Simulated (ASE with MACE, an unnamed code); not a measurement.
# Trimethylsilyl dimethylamine on HO:Si(100)-2x1: reaction energies

Which steps of the reaction of trimethylsilyl dimethylamine with HO:Si(100)-2x1 release energy, and how far does that hang on the level of theory?

Calculated with the unnamed code: Kohn-Sham DFT, PBE+D3(BJ), PAW (set soft_2), plane waves; cutoff 420 eV, fermi-dirac smearing of 0.025 eV (for the slabs). Every cell is relaxed with this functional, then solved at fixed geometry with r2SCAN+D4, PBE, RPBE+D3(BJ) and HSE06+D3(BJ). Cutoffs: 420 eV for PBE+D3(BJ), PBE, RPBE+D3(BJ) and HSE06+D3(BJ); 500 eV for r2SCAN+D4.

**The cells**

The cell holds 108 atoms: 60 Si, 36 H and 12 O. Cell: a = 15.472 Å, b = 11.604 Å, c = 24.448 Å, α = 90.0°, β = 90.0°, γ = 90.0°. It derives from Si (HO:Si(100)-2x1). The starting structure: Diamond Si(100), 4 x 3 surface cells, five layers, dimers with one OH on each atom, bottom capped by H (lattice constants typed as starting values near PBE's), about 15 Å of vacuum, lower atoms held. Vacuum lies along c. 48 atoms are held.

- Trimethylsilyl dimethylamine on HO:Si(100)-2x1: one whole molecule of trimethylsilyl dimethylamine lowered over an O-H group, eased by MACE.
- Trimethylsilyl dimethylamine after losing dimethylamine on HO:Si(100)-2x1: the H of one O-H group replaced by the Si fragment of trimethylsilyl dimethylamine less one ligand, eased by MACE.
- Trimethylsilyl dimethylamine fragment with one ligand changed to OH on HO:Si(100)-2x1: the bound fragment with one more ligand replaced by OH, eased by MACE.

Molecules sit alone in boxes of 12 to 17 Å, at Γ at every level, with a smearing of 0.01 eV.

The input of the single point on the relaxed bare surface:

```yaml
crystal:
  lattice:
    - [15.4715, 0.0, 0.0]
    - [0.0, 11.60362, 0.0]
    - [0.0, 0.0, 24.4476]
  atoms:
    - { symbol: Si, position: [0.0, 0.0, 0.07586] }
    - { symbol: Si, position: [0.125, 0.0, 0.13179] }
    - { symbol: Si, position: [0.12502, 0.16659, 0.18406] }
    - { symbol: Si, position: [0.00406, 0.1664, 0.24186] }
    [... 102 atom lines left out ...]
    - { symbol: O, position: [0.74177, 0.65722, 0.35486] }
    - { symbol: H, position: [0.7458, 0.7305, 0.37387] }
kpoints:
  mp_grid: { grid: [1, 1, 1] }
hamiltonian:
  xc: pbe
  dispersion: d3bj
scf:
  occupations: { method: fermi_dirac, width: 0.025 }
output:
  forces: true
  populations: true
  dos:
    method: { smearing: { sigma: 0.08 } }
    de: 0.1
    projected: { site_lists: { H: [H], O: [O], Si: [Si] } }
  eigenvalues: true
  write_density: true
  write_potential: true
  volumetric_format: npy
```

```
                                                                                 cell        formula  k-mesh  relaxation steps  gain on relaxing (eV)  free energy, PBE+D3(BJ) (eV)  Kohn-Sham gap (eV)  time of its runs on this page
                                                                       HO:Si(100)-2x1     Si60H36O12   1×1×1                21                   1.01                    -45538.764                1.07                           83 s
                                       trimethylsilyl dimethylamine on HO:Si(100)-2x1  Si61H51C5NO12   1×1×1                35                   1.25                    -48056.785                1.07                        2.1 min
            trimethylsilyl dimethylamine after losing dimethylamine on HO:Si(100)-2x1   Si61H44C3O12   1×1×1                45                   1.04                    -47058.843                1.07                        2.2 min
trimethylsilyl dimethylamine fragment with one ligand changed to OH on HO:Si(100)-2x1   Si61H42C2O13   1×1×1                21                   0.97                    -47343.384                1.04                           83 s
                                                                                  CH4            H4C   1×1×1                 4                   0.10                      -315.741                8.89                           17 s
                                                                                  H2O            H2O   1×1×1                 4                   0.15                      -599.231                6.23                           20 s
                                                                        dimethylamine          H7C2N   1×1×1                 9                   0.28                      -998.564                4.42                           25 s
                                                         trimethylsilyl dimethylamine       SiH15C5N   1×1×1                19                   0.19                     -2517.619                4.01                           38 s
```

The gap is that between the highest filled and lowest empty Kohn-Sham level; a dash marks none computed or no clear gap.

**Reaction energies**

Products less reactants, from the free energies above and their like at the other levels, in eV; negative values release energy:

```
                                                                                  change  PBE+D3(BJ)  r2SCAN+D4    PBE  RPBE+D3(BJ)  HSE06+D3(BJ)
                                              adsorption of trimethylsilyl dimethylamine       -0.40      -0.35  -0.09        -0.40         -0.40
ligand exchange: surface + trimethylsilyl dimethylamine → bound fragment + dimethylamine       -1.02      -1.04  -0.71        -0.93         -1.12
                                       co-reactant step: bound fragment + H2O → OH + CH4       -1.05      -1.20  -1.18        -0.98         -1.08
```

Worked for the first row at PBE+D3(BJ): (-48056.785) − (-45538.764) − (-2517.619) = -0.402 eV (from unrounded energies).

**What the relaxations did**

Bonds are pairs closer than 1.18 times the sum of covalent radii; a bond counts as made or broken only if it crosses from under that bound to over 1.3 times, or back. All concern the added atoms.

| cell | bonds to the surface at the end | nearest contact (Å) | made in DFT | broken in DFT | largest move (Å) |
| --- | --- | --- | --- | --- | --- |
| trimethylsilyl dimethylamine on HO:Si(100)-2x1 | none | H–H 1.95 | none | none | 2.41 |
| trimethylsilyl dimethylamine after losing dimethylamine on HO:Si(100)-2x1 | 1 O–Si | Si–O 1.67 | none | none | 2.33 |
| trimethylsilyl dimethylamine fragment with one ligand changed to OH on HO:Si(100)-2x1 | 1 O–Si | Si–O 1.64 | none | none | 1.23 |

**Findings**

Row 1 releases 0.40 eV at PBE+D3(BJ). The molecule stays whole, with no bond to the surface by this rule. A surface atom stands 1.8 Å from its place in the starting slab, so the energy holds a rearrangement of the surface too. At the same geometries the levels give -0.40 (HSE06+D3(BJ)) to -0.09 eV (PBE) and the D3 term supplies -0.31 eV of it. Row 2 releases 1.02 eV at PBE+D3(BJ). At the same geometries the levels give -1.12 (HSE06+D3(BJ)) to -0.71 eV (PBE) and the D3 term supplies -0.32 eV of it. Row 3 releases 1.05 eV at PBE+D3(BJ). At the same geometries the levels give -1.20 (r2SCAN+D4) to -0.98 eV (RPBE+D3(BJ)) and the D3 term supplies +0.13 eV of it. Counted from the adsorbed state, the exchange releases 0.62 eV, with the by-product taken away as gas.

Limits: These are static energies with no barriers, zero-point energy or heat. Where a gas molecule is taken up, its entropy is lost, which at room temperature and above is worth several tenths of an eV to over 1 eV a molecule and isn't counted. All slabs, the starting one too, were first eased by a machine-learned potential, and one starting arrangement a cell was relaxed; others may lie lower. Only one face is changed, and the cells carry no dipole correction. Levels with D3 or D4 differ in the size of their dispersion terms as well as in the functional. In some runs the program notes that positions were snapped to a detected symmetry and the exchange-correlation potential is rough where the density is thin.

Wall times in the study that this comes from, which may hold more runs than are used here, on shared hosts:

| program | run | level | formula | atoms | k-mesh | cutoff | hardware | runs | wall time |
| --- | --- | --- | --- | --- | --- | --- | --- | --- | --- |
| unnamed code | SCF | PBE+D3(BJ) | Si5H3O | 108 | 1×1×1 | 420 eV | 1 × NVIDIA H100 80GB HBM3 with 6 threads of AMD EPYC 7R13 (Zen 3) | 1 | 3.9 s |
| unnamed code | relaxation of atoms | PBE+D3(BJ) | various | 3 to 130 | 1×1×1 | 420 eV | 1 × NVIDIA H100 80GB HBM3 with 6 threads of AMD EPYC 7R13 (Zen 3) | 8 | 3.7 to 90 s each |
| unnamed code | SCF and DOS | PBE+D3(BJ) | various | 3 to 130 | 1×1×1 | 420 eV | 1 × NVIDIA H100 80GB HBM3 with 6 threads of AMD EPYC 7R13 (Zen 3) | 8 | 1.9 to 7.4 s each |
| unnamed code | SCF | r2SCAN+D4 | various | 3 to 130 | 1×1×1 | 500 eV | 1 × NVIDIA H100 80GB HBM3 with 6 threads of AMD EPYC 7R13 (Zen 3) | 8 | 2.6 to 6.3 s each |
| unnamed code | SCF | PBE | various | 3 to 130 | 1×1×1 | 420 eV | 1 × NVIDIA H100 80GB HBM3 with 6 threads of AMD EPYC 7R13 (Zen 3) | 8 | 2.4 to 4 s each |
| unnamed code | SCF | RPBE+D3(BJ) | various | 3 to 130 | 1×1×1 | 420 eV | 1 × NVIDIA H100 80GB HBM3 with 6 threads of AMD EPYC 7R13 (Zen 3) | 8 | 2 to 4.8 s each |
| unnamed code | SCF | HSE06+D3(BJ) | various | 3 to 130 | 1×1×1 | 420 eV | 1 × NVIDIA H100 80GB HBM3 with 6 threads of AMD EPYC 7R13 (Zen 3) | 8 | 4.1 to 22 s each |

[Logs are printed without paths, hosts, clocks, repeated set-up lines and the standing remarks that a program may print on its own settings, such as how far it seeks lower states.]

[Hosts, paths, dates, database ids (printed as entryN), source tags and the programs' standing remarks are cut or masked in the printed files.]
